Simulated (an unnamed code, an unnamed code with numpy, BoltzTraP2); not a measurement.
# Band extrema and thermoelectric coefficients of RbSrBr3 (invented, perovskite type)

How do electrons and holes move in RbSrBr3 (invented, perovskite type)? Find the band edges, their curvature and the transport coefficients against doping.

Program: the unnamed code. Level of theory: DFT PBE, scalar-relativistic, plane waves, PAW. Results are calculated unless marked as measured.

This is a report of a sequence of runs, with most program output left out.

## 1. Starting point

The structure is cubic, space group Pm-3m (No. 221). Conventional cell: a = 6.280 Å, b = 6.280 Å, c = 6.280 Å, α = 90.00°, β = 90.00°, γ = 90.00°. Nearest to Rb lie 12 Br at 4.44 Å. Nearest to Sr lie 6 Br at 3.14 Å. Nearest to Br lie 2 Sr at 3.14 Å and 4 Rb at 4.44 Å. Farther neighbours and most contacts between anions are not listed.

## 2. A first look on a coarse mesh

A coarse mesh with broad smearing shows cheaply whether there is a gap and how far the cell is from rest. The later settings follow from it.

input.yaml reads:

```yaml
crystal:
  lattice:
    - [6.28, 0.0, 0.0]
    - [0.0, 6.28, 0.0]
    - [0.0, 0.0, 6.28]
  atoms:
    - { symbol: Rb, position: [0.0, 0.0, 0.0] }
    - { symbol: Sr, position: [0.5, 0.5, 0.5] }
    - { symbol: Br, position: [0.5, 0.5, 0.0] }
    - { symbol: Br, position: [0.5, 0.0, 0.5] }
    - { symbol: Br, position: [0.0, 0.5, 0.5] }
kpoints:
  mp_grid: { grid: [4, 4, 4] }
hamiltonian:
  xc: pbe
scf:
  occupations: { method: gaussian, width: 0.1 }
output:
  forces: true
  stress: true
  eigenvalues: true
```

Command:

```bash
dft run input.yaml --threads 4 --pin off --max-ram 9216MiB --backend cpu --events-out ev --progress --plain --runs-dir out
```

The job ended after 0.68 s (4 threads of Intel Xeon 6975P-C (Granite Rapids), shared host; peak memory 0.59 GiB).

Numbers from this step:

* free energy: -15170.7316 eV
* pressure: -1.690 GPa
* energy per atom: -3034.1463 eV
* volume per atom: 49.53 Å³
* VBM k: -0.5, -0.5, -0.5
* CBM k: 0, 0, 0
* gap on the ground-state mesh: 3.646 eV
* direct gap on the ground-state mesh: 3.886 eV

The cell starts stretched (-1.7 GPa), and the mesh shows a gap of 3.65 eV.

## 3. Relaxation

Gaps and masses hang on the geometry, which is therefore relaxed at this level first.

input.yaml: that of step 2 with these lines changed.

```diff
@@ -16,3 +16,3 @@
 scf:
-  occupations: { method: gaussian, width: 0.1 }
+  occupations: { method: gaussian, width: 0.02 }
 output:
@@ -21 +21,6 @@
   eigenvalues: true
+relax:
+  adjacent_minimum: "off"
+  f_tol: 0.005
+  max_steps: 80
+  cell: { stress_tol: 0.05 }
```

Wall time 4.6 s (4 threads); peak memory 0.6 GiB.

The steps of the relaxation:

```tsv
step	energy less that of the first step (eV)	largest force component (eV/Å)	pressure (GPa)	volume (Å³)
1	0.0000	0.0000	-1.69	247.67
2	-0.1082	0.0000	-1.22	235.91
3	-0.1838	0.0000	0.50	209.83
4	-0.1922	0.0000	-0.08	216.75
5	-0.1925	0.0000	0.00	215.72
6*	-0.1914	0.0000	0.00	215.72
```

Relaxation steps marked * repeat the geometry before them on a plane-wave basis chosen anew for their cell, so energy and pressure can jump there.

Forces are held to the 48 operations that the run works with; a distortion that breaks them can't arise in this run.

```tsv
conventional cell, symmetrised	before	after	change
a (Å)	6.280	5.997	-4.5 %
b (Å)	6.280	5.997	-4.5 %
c (Å)	6.280	5.997	-4.5 %
volume (Å³/atom)	49.53	43.14	-12.9 %
```

Final coordinates:

```xyz
5
Lattice="5.9974 0.0000 0.0000 0.0000 5.9974 0.0000 0.0000 0.0000 5.9974" Properties=species:S:1:pos:R:3 pbc="T T T"
Rb    0.0000    0.0000    0.0000
Sr    2.9987    2.9987    2.9987
Br    2.9987    2.9987    0.0000
Br    2.9987    0.0000    2.9987
Br    0.0000    2.9987    2.9987
```

Numbers from this step:

| Property | Result |
| --- | --- |
| free energy | -15170.9230 eV |
| pressure | 0.002595 GPa |
| energy per atom | -3034.1846 eV |
| volume per atom | 43.14 Å³ |
| gap on the ground-state mesh | 3.877 eV |
| direct gap on the ground-state mesh | 4.119 eV |

The relaxation ends with a pressure of 0.00 GPa.

## 4. Relaxing the structure

This relaxation starts from the cell in which the run before ended, with a plane-wave basis chosen for that cell.

input.yaml: that of step 3 with these lines changed.

```diff
@@ -2,5 +2,5 @@
   lattice:
-    - [6.28, 0.0, 0.0]
-    - [0.0, 6.28, 0.0]
-    - [0.0, 0.0, 6.28]
+    - [5.997385001, 0.0, 0.0]
+    - [0.0, 5.997385001, 0.0]
+    - [0.0, 0.0, 5.997385001]
   atoms:
```

Wall time 1.5 s (4 threads); peak memory 0.59 GiB.

Little changed from the start: no atom moved by 0.005 Å and no cell edge by 0.1 %.

This step gave:

| Property | Result |
| --- | --- |
| pressure | 0.002596 GPa |

## 5. Tighter thresholds

The runs that follow take small differences, which need a base closer to rest than an ordinary relaxation gives.

input.yaml: that of step 4 with these lines changed.

```diff
@@ -16,3 +16,3 @@
 scf:
-  occupations: { method: gaussian, width: 0.02 }
+  occupations: { method: fixed }
 output:
@@ -23,4 +23,4 @@
   adjacent_minimum: "off"
-  f_tol: 0.005
-  max_steps: 80
-  cell: { stress_tol: 0.05 }
+  f_tol: 0.001
+  max_steps: 60
+  cell: { stress_tol: 0.01 }
```

The job ended after 1.8 s (4 threads; peak memory 0.57 GiB).

Little changed from the start: no atom moved by 0.005 Å and no cell edge by 0.1 %.

## 6. Bands over the whole zone

A mesh of 8×8×8 points at fixed density shows where the extrema lie and feeds the interpolation.

input.yaml, the sections that differ from step 5:

```yaml
kpoints:
  mp_grid: { grid: [4, 4, 4] }
  band_path:
    path:
      - [[0.0, 0.0, 0.0], [0.0, 0.5, 0.0], [0.5, 0.5, 0.0], [0.0, 0.0, 0.0], [0.5, 0.5, 0.5], [0.0, 0.5, 0.0]]
      - [[0.5, 0.5, 0.5], [0.5, 0.5, 0.0]]
    npoints: 8
scf:
  occupations: { method: gaussian, width: 0.01 }
  n_extra_bands: 11
output:
  eigenvalues: true
  boltztrap: { nscf_kmesh: [8, 8, 8] }
checkpoint:
  read: start.run
  write: ck
  compress: false
  write_wavefunctions: false
  write_every: 100000
# crystal, hamiltonian: as in step 5
# relax: removed
```

Elapsed: 3.1 s, on 4 threads; peak memory 0.55 GiB; 11 s of CPU time.

This step gave:

```yaml
direct_gap_on_the_ground_state_mesh: 4.120 eV
```

Electronic bands along the path, in eV, zero at the Fermi level of the run; v1 is the highest filled band, c1 the lowest empty one:

```tsv
point	v4	v3	v2	v1	c1	c2	c3	c4
Γ	-2.37	-2.18	-2.18	-2.18	1.94	3.29	3.29	3.29
halfway	-2.48	-2.42	-2.23	-2.23	2.50	3.38	3.78	3.78
X	-2.63	-2.48	-2.26	-2.26	3.49	3.61	3.65	4.46
halfway	-2.62	-2.48	-2.41	-2.13	3.87	3.94	4.09	4.50
M	-2.65	-2.60	-2.60	-1.95	4.29	4.53	4.53	4.56
halfway	-2.52	-2.45	-2.34	-2.20	2.96	3.84	3.87	4.10
Γ	-2.37	-2.18	-2.18	-2.18	1.94	3.29	3.29	3.29
halfway	-2.84	-2.23	-2.23	-2.17	3.24	4.11	4.15	4.15
R	-3.23	-1.94	-1.94	-1.94	3.43	4.36	4.36	4.36
halfway	-2.86	-2.21	-2.19	-2.09	3.82	3.97	4.44	4.78
X	-2.63	-2.48	-2.26	-2.26	3.49	3.61	3.65	4.46
jump to R	-3.23	-1.94	-1.94	-1.94	3.43	4.36	4.36	4.36
halfway	-3.05	-2.14	-2.14	-1.94	3.79	4.41	4.41	4.55
M	-2.65	-2.60	-2.60	-1.95	4.29	4.53	4.53	4.56
```

The path shows an indirect gap of 3.88 eV (valence top at R, conduction bottom at Γ). The least direct gap is 4.12 eV.

## 7. Curvature at the band edges

The curvature is taken from levels at small steps around each extremum, in 13 directions and at two step lengths.

input.yaml, the sections that differ from step 6:

```yaml
kpoints:
  mp_grid: { grid: [4, 4, 4] }
output:
  eigenvalues: true
  eigenstates:
    kpoints:
      - [0.0, 0.0, 0.0]
      - [0.007636108, 0.0, 0.0]
      - [0.0, 0.007636108, 0.0]
      - [0.0, 0.0, 0.007636108]
      - [0.005399544, 0.005399544, 0.0]
      - [0.005399544, -0.005399544, 0.0]
      - [0.005399544, 0.0, 0.005399544]
      - [0.005399544, 0.0, -0.005399544]
      [... 151 more points cut here ...]
# crystal, hamiltonian, scf, checkpoint: as in step 6
```

Elapsed: 7.1 s, on 4 threads; peak memory 0.82 GiB.

Numbers from this step:

```yaml
gap: 3.877 eV
least_direct_gap_at_the_extrema: 4.120 eV
```

Principal masses from central differences at 0.008 and 0.03 1/Å; none where several bands meet, where no mass tensor could be fitted or where the gap at the point is too small for a parabola. Band extrema:

```tsv
band	point	k1	k2	k3	valleys in the zone	degeneracy	E - E_VBM (eV)	direct gap there (eV)	m1 (m_e)	m2 (m_e)	m3 (m_e)	DOS mass of one valley (m_e)	conductivity mass (m_e)	non-parabolicity (1/eV)
conduction	Γ	0	0	0	1	1	3.877	4.12	0.395	0.395	0.395	0.395	0.395	-
valence	R	-0.5	-0.5	-0.5	1	3	0	5.371	-	-	-	-	-	-
valence	Γ	0	0	0	1	3	-0.2422	4.12	-	-	-	-	-	-
```

Cartesian directions of the cell. Directional masses, by row:

```tsv
band	point	branch from the edge	offset from the edge (eV)	m along 100 (m_e)	m along 010 (m_e)	m along 001 (m_e)	m along 110 (m_e)	m along 101 (m_e)	m along 011 (m_e)	m along 111 (m_e)
conduction	Γ	1	0	0.395	0.395	0.395	0.395	0.395	0.395	0.395
valence	R	1	0	48.8	48.8	48.8	3.46	3.46	3.46	2.64
valence	R	2	0	1.2	1.2	1.2	1.77	1.77	1.77	1.53
valence	R	3	0	1.2	1.2	1.2	1.2	1.2	1.2	1.53
valence	Γ	1	0	3	3	3	2.97	2.97	2.97	1.93
valence	Γ	2	0	3	3	3	1.63	1.63	1.63	1.93
valence	Γ	3	0	0.449	0.449	0.449	0.514	0.514	0.514	0.54
```

Band alignment, in eV, zero at the valence-band maximum:

```tsv
	energy (eV)
conduction Γ	3.88
valence R	0.00
valence R	0.00
valence R	0.00
valence Γ	-0.24
valence Γ	-0.24
valence Γ	-0.24
```

The refined gap is 3.877 eV, within a few meV of the value on the ground-state mesh. The valence top is threefold here, which spin–orbit coupling would split.

## 8. Transport from the interpolated bands

Boltzmann transport with one relaxation time: doping only moves the chemical potential, and τ drops out of the Seebeck and Hall coefficients.

This step: DFT PBE, scalar-relativistic, plane waves, PAW (unnamed code with numpy post-processing).

Numbers from this step:

```yaml
hole_density_of_states_mass_at_300_k: 8.62 m_e, all valleys
electron_density_of_states_mass_at_300_k: 0.43 m_e, all valleys; rough where light
gap_used: 3.877 eV
```

Rigid bands, constant relaxation time; rows that the mesh does not resolve are left out; x, y and z agree. Transport, by row, the first 40 of 48 rows:

```tsv
T (K)	doping (cm^-3, + holes)	mu - E_VBM (eV)	S x (uV/K)	sigma/tau x (1/(Ω m s))	kappa_e/tau x (W/(m K s))	S² sigma/tau x (W/(m K² s))	R_H, B along z (cm³/C)	Lorenz number (1e-8 V²/K²)	conductivity mass (m_e)	minority/majority carriers	mean S with tau ~ 1/DOS (uV/K)
300	-1.00e21	4.63	-13.8	4.71e19	3.45e14	9.01e9	-0.00623	2.44	0.598	1.00e-78	-3.8
300	-3.00e20	4.251	-26.6	1.80e19	1.30e14	1.27e10	-0.0208	2.4	0.47	8.20e-72	-13.3
300	-1.00e20	4.059	-56.3	6.55e18	4.52e13	2.08e10	-0.0624	2.3	0.43	4.10e-68	-31
300	-3.00e19	3.952	-116.5	2.00e18	1.25e13	2.72e10	-0.208	2.09	0.422	8.50e-66	-85.9
300	-1.00e19	3.899	-194	6.67e17	3.88e12	2.51e10	-0.624	1.94	0.422	2.00e-64	-156.4
300	-3.00e18	3.859	-291.2	2.00e17	1.12e12	1.69e10	-2.08	1.87	0.423	3.10e-63	-249.6
300	-1.00e18	3.828	-383.9	6.65e16	3.68e11	9.80e9	-6.24	1.85	0.424	3.10e-62	-340.8
300	-1.00e17	3.767	-581.4	6.64e15	3.66e10	2.25e9	-62.5	1.84	0.424	3.30e-60	-537.6
300	1.00e17	0.2264	935.1	1.18e15	5.00e9	1.03e9	52.3	1.42	2.4	3.30e-60	925.9
300	1.00e18	0.1668	736.7	1.18e16	5.00e10	6.38e9	5.23	1.42	2.4	3.30e-62	727.5
300	3.00e18	0.1384	642.1	3.53e16	1.50e11	1.45e10	1.74	1.42	2.4	3.60e-63	632.8
300	1.00e19	0.1071	538.3	1.18e17	5.00e11	3.41e10	0.523	1.42	2.4	3.30e-64	529.1
300	3.00e19	0.0784	443.7	3.52e17	1.50e12	6.94e10	0.174	1.42	2.4	3.60e-65	434.6
300	1.00e20	0.046	340	1.17e18	5.06e12	1.36e11	0.0524	1.44	2.4	3.10e-66	331.3
300	3.00e20	0.0141	245.8	3.49e18	1.56e13	2.11e11	0.0175	1.49	2.42	3.00e-67	237.9
300	1.00e21	-0.0304	144.8	1.13e19	5.58e13	2.38e11	0.00534	1.64	2.49	1.60e-68	138.7
600	-1.00e21	4.626	-28.1	4.70e19	6.84e14	3.72e10	-0.00624	2.42	0.599	2.00e-39	-8.1
600	-3.00e20	4.244	-53.6	1.78e19	2.44e14	5.09e10	-0.0209	2.29	0.476	1.10e-35	-27
600	-1.00e20	4.048	-105	6.44e18	8.07e13	7.11e10	-0.0624	2.09	0.437	1.40e-33	-67.9
600	-3.00e19	3.926	-187.4	1.98e18	2.27e13	6.94e10	-0.208	1.92	0.428	5.00e-32	-145.1
600	-1.00e19	3.851	-275.2	6.61e17	7.32e12	5.01e10	-0.624	1.85	0.426	6.40e-31	-230.6
600	-3.00e18	3.783	-376.5	1.98e17	2.17e12	2.81e10	-2.08	1.82	0.426	8.10e-30	-330.7
600	-1.00e18	3.724	-470.5	6.62e16	7.19e11	1.46e10	-6.24	1.81	0.426	7.50e-29	-424.3
600	-1.00e17	3.604	-668.6	6.62e15	7.17e10	2.96e9	-62.4	1.81	0.426	7.70e-27	-622.2
600	1.00e17	0.4949	994.4	1.06e15	8.47e9	1.05e9	52.9	1.33	2.65	7.70e-27	979.1
600	1.00e18	0.3759	795.9	1.06e16	8.47e10	6.73e9	5.29	1.33	2.65	7.70e-29	780.6
600	3.00e18	0.319	701.3	3.18e16	2.54e11	1.57e10	1.76	1.33	2.65	8.50e-30	686
600	1.00e19	0.2567	597.5	1.06e17	8.48e11	3.79e10	0.529	1.33	2.65	7.70e-31	582.2
600	3.00e19	0.1996	502.9	3.18e17	2.55e12	8.05e10	0.176	1.33	2.66	8.50e-32	487.5
600	1.00e20	0.1362	399.1	1.06e18	8.52e12	1.69e11	0.0529	1.34	2.66	7.50e-33	383.7
600	3.00e20	0.0762	304.6	3.15e18	2.58e13	2.93e11	0.0176	1.37	2.68	7.80e-34	288.8
600	1.00e21	0.0023	201.7	1.02e19	8.92e13	4.17e11	0.00527	1.45	2.75	5.60e-35	184.2
900	-1.00e21	4.618	-42.4	4.68e19	1.01e15	8.40e10	-0.00626	2.39	0.602	3.30e-26	-13.1
900	-3.00e20	4.232	-79.3	1.74e19	3.41e14	1.09e11	-0.0209	2.18	0.486	1.60e-23	-42.5
900	-1.00e20	4.027	-143.4	6.28e18	1.11e14	1.29e11	-0.0626	1.97	0.449	6.70e-22	-99.5
900	-3.00e19	3.884	-234.1	1.93e18	3.21e13	1.06e11	-0.208	1.85	0.438	1.40e-20	-186.5
900	-1.00e19	3.784	-324.9	6.47e17	1.05e13	6.83e10	-0.625	1.8	0.436	1.50e-19	-276
900	-3.00e18	3.686	-427.2	1.94e17	3.13e12	3.55e10	-2.08	1.79	0.435	1.80e-18	-377.8
900	-1.00e18	3.599	-521.5	6.48e16	1.04e12	1.76e10	-6.25	1.78	0.435	1.70e-17	-471.9
900	-1.00e17	3.42	-719.7	6.49e15	1.04e11	3.36e9	-62.5	1.78	0.434	1.70e-15	-670.1
```

Mean of the diagonal. Seebeck coefficient against p-type doping:

```tsv
p-type doping (cm^-3)	300 K (μV/K)	600 K (μV/K)	900 K (μV/K)
1.0e17	935	994	1032
1.0e18	737	796	833
3.0e18	642	701	738
1.0e19	538	598	635
3.0e19	444	503	540
1.0e20	340	399	436
3.0e20	246	305	342
1.0e21	145	202	239
```

The density of states has structure finer than the step of the table below, so its rows give means over 0.2 eV, whole bins alone (the curve runs from -1.5 to 5.34 eV). Peaks (eV: height): -1.22: 26.0, -0.66: 12.2, -0.34: 23.9.

The density of states by energy, zero at the valence-band maximum; means over each step:

```tsv
energy (eV)	density of states (states/eV/cell)
-1.4	3.84
-1.2	21.1
-1.0	10.5
-0.8	7.02
-0.6	10.2
-0.4	16.1
-0.2	9.45
0.0	3.09
0.2	0
0.4	0
0.6	0
0.8	0
1.0	0
1.2	0
1.4	0
1.6	0
1.8	0
2.0	0
2.2	0
2.4	0
2.6	0
2.8	0
3.0	0
3.2	0
3.4	0
3.6	0
3.8	0.00610
4.0	0.139
4.2	0.250
4.4	0.361
4.6	0.512
4.8	0.653
5.0	0.809
5.2	1.13
```

Settings: bands on 8×8×8 points, 274 star functions (5 a point), sums on 55×55×55; no shift of the gap.

The thermal density-of-states mass of electrons, 0.43 mₑ, agrees with 0.40 mₑ from the curvature and the valley count.

## 9. The same bands in BoltzTraP2

BoltzTraP2 reads the same dense bands, as an independent check.

This step: DFT PBE, scalar-relativistic, plane waves, PAW; rigid bands, constant relaxation time (BoltzTraP2 26.3.1).

Command:

```bash
btp2 -vv -n 4 interpolate -m 5 -e -0.14 -E 0.14 boltztrap.boltztrap
btp2 -vv -n 4 integrate interpolation.bt2 300:1000:300
```

It took 3.1 s on 4 threads; peak memory 0.82 GiB; 3.4 s of CPU time.

Resolved: 1.6 or more steps of the interpolation mesh to the thermal or Fermi wavevector, and some 400 points in the thermal shell; interpolated between the rows of .condtens and .halltens to the stated doping; x, y and z agree. Transport, by row:

```tsv
T (K)	doping (cm^-3, + holes)	mu - E_VBM (eV)	S x (uV/K)	sigma/tau x (1/(Ω m s))	kappa_e/tau x (W/(m K s))	R_H xyz, B along z (cm³/C)	resolved by the mesh
300	-1.00e21	4.631	-8.9	4.76e19	3.38e14	-0.00616	yes
300	-3.00e20	4.253	-39.5	1.74e19	1.33e14	-0.0214	no
300	-1.00e20	4.059	-49.9	6.41e18	4.63e13	-0.064	no
300	-3.00e19	3.952	-115.1	1.97e18	1.26e13	-0.211	no
300	-1.00e19	3.898	-193.3	6.46e17	3.91e12	-0.645	no
300	-1.00e18	3.826	-378.2	6.59e16	3.78e11	-6.3	no
300	1.00e18	0.1671	735.5	1.18e16	5.00e10	5.21	yes
300	1.00e19	0.1074	537.2	1.18e17	5.03e11	0.521	yes
300	3.00e19	0.0786	442.5	3.53e17	1.51e12	0.174	yes
300	1.00e20	0.0463	338.9	1.17e18	5.10e12	0.0522	yes
300	3.00e20	0.0142	244.7	3.49e18	1.57e13	0.0175	yes
300	1.00e21	-0.0304	144.3	1.13e19	5.64e13	0.00533	yes
600	-1.00e21	4.627	-29	4.70e19	6.87e14	-0.00624	yes
600	-3.00e20	4.245	-54.5	1.78e19	2.44e14	-0.0209	yes
600	-1.00e20	4.048	-105	6.40e18	8.12e13	-0.0629	no
600	-3.00e19	3.926	-187.3	1.96e18	2.26e13	-0.21	yes
600	-1.00e19	3.85	-274.8	6.52e17	7.32e12	-0.632	yes
600	-1.00e18	3.723	-469.5	6.53e16	7.21e11	-6.33	yes
600	1.00e18	0.3761	795.7	1.06e16	8.45e10	5.28	yes
600	1.00e19	0.2569	597.4	1.06e17	8.50e11	0.528	yes
600	3.00e19	0.1998	502.7	3.18e17	2.55e12	0.176	yes
600	1.00e20	0.1364	399	1.06e18	8.55e12	0.0528	yes
600	3.00e20	0.0763	304.6	3.15e18	2.59e13	0.0176	yes
600	1.00e21	0.0024	201.8	1.02e19	8.92e13	0.00526	yes
900	-1.00e21	4.619	-43.3	4.69e19	1.01e15	-0.00625	yes
900	-3.00e20	4.233	-79.3	1.74e19	3.40e14	-0.0209	yes
900	-1.00e20	4.027	-143.6	6.26e18	1.11e14	-0.0628	no
900	-3.00e19	3.884	-234.1	1.92e18	3.21e13	-0.21	yes
900	-1.00e19	3.784	-324.7	6.42e17	1.05e13	-0.63	yes
900	-1.00e18	3.598	-521.2	6.43e16	1.04e12	-6.31	yes
900	1.00e18	0.603	833	9.36e15	1.07e11	5.13	yes
900	1.00e19	0.4243	634.7	9.36e16	1.07e12	0.513	yes
900	3.00e19	0.3388	540.1	2.81e17	3.23e12	0.171	yes
900	1.00e20	0.2444	436.4	9.33e17	1.08e13	0.0512	yes
900	3.00e20	0.1564	342	2.78e18	3.25e13	0.017	yes
900	1.00e21	0.053	239.2	9.02e18	1.10e14	0.00504	yes
```

Where its mesh resolves the carriers it lies within 5 µV/K of the own sums, in the mean over directions.

## 10. Results

- gap: 3.877 eV, indirect
- valence-band maximum: R
- conduction-band minimum: Γ
- electron masses (mₑ): 0.395, 0.395, 0.395
- hole masses along [100], from the top branch down (mₑ): 48.8, 1.2, 1.2
- hole masses along [111], from the top branch down (mₑ): 2.64, 1.53, 1.53
- Seebeck coefficient at 300 K, n-type 1e19 cm⁻³ (x, y, z): -194, -194, -194 µV/K
- Seebeck coefficient at 300 K, p-type 1e19 cm⁻³ (x, y, z): 538, 538, 538 µV/K

What this shows: RbSrBr3 (invented, perovskite type) has an indirect gap of 3.88 eV at this level, from R to Γ, with conductivity masses of 0.40 mₑ (from the curvature) for electrons and 2.4 mₑ (thermal average) for holes. The conduction valley is nearly isotropic. The valence top is 3-fold degenerate, so holes have several branches whose masses depend on direction. Spin–orbit coupling, left out here, would split a branch off, which lowers the hole density of states and the p-type Seebeck coefficient. At 1e20 cm⁻³ and 300 K the power factor over τ is larger for holes, by a factor of 6.5; equal relaxation times are assumed, which favours heavy bands. BoltzTraP2 and the finer own interpolation differ by 0 µV/K in the median over 29 shared points, 5 at most. Between 1e17 and 1e18 cm⁻³ the Seebeck coefficient of holes falls by 198 µV/K, the (k/e) ln 10 = 198 µV/K a decade of a non-degenerate gas. At 300 K and 1e18 cm⁻³ the holes give a Lorenz number of 1.42e-8 V²/K², against 1.86e-8 for one parabolic band: bands that are flat along one direction or narrow against kT pull it down (1.49e-8 in two dimensions). Holes in wide-gap halides tend to trap themselves and hop, and such crystals are hard to dope, so the p-type rows are formal. Semilocal functionals usually give gaps that are too small, and light masses that are too light along with them. Spin–orbit coupling is left out, which can shift and split bands of the heavier elements. The structure was built on a prototype and is not known to exist; its stability against other structures was not tested. A zone-centre mode is imaginary: this structure is unstable and would distort.

[Launcher and loader lines and one remark on files are left out of these logs.]

[Logs are printed without paths, hosts, clocks, repeated set-up lines and the standing remarks that a program may print on its own settings, such as how far it seeks lower states.]

[Hosts, paths, dates, database ids (printed as entryN), source tags and the programs' standing remarks are cut or masked in the printed files.]
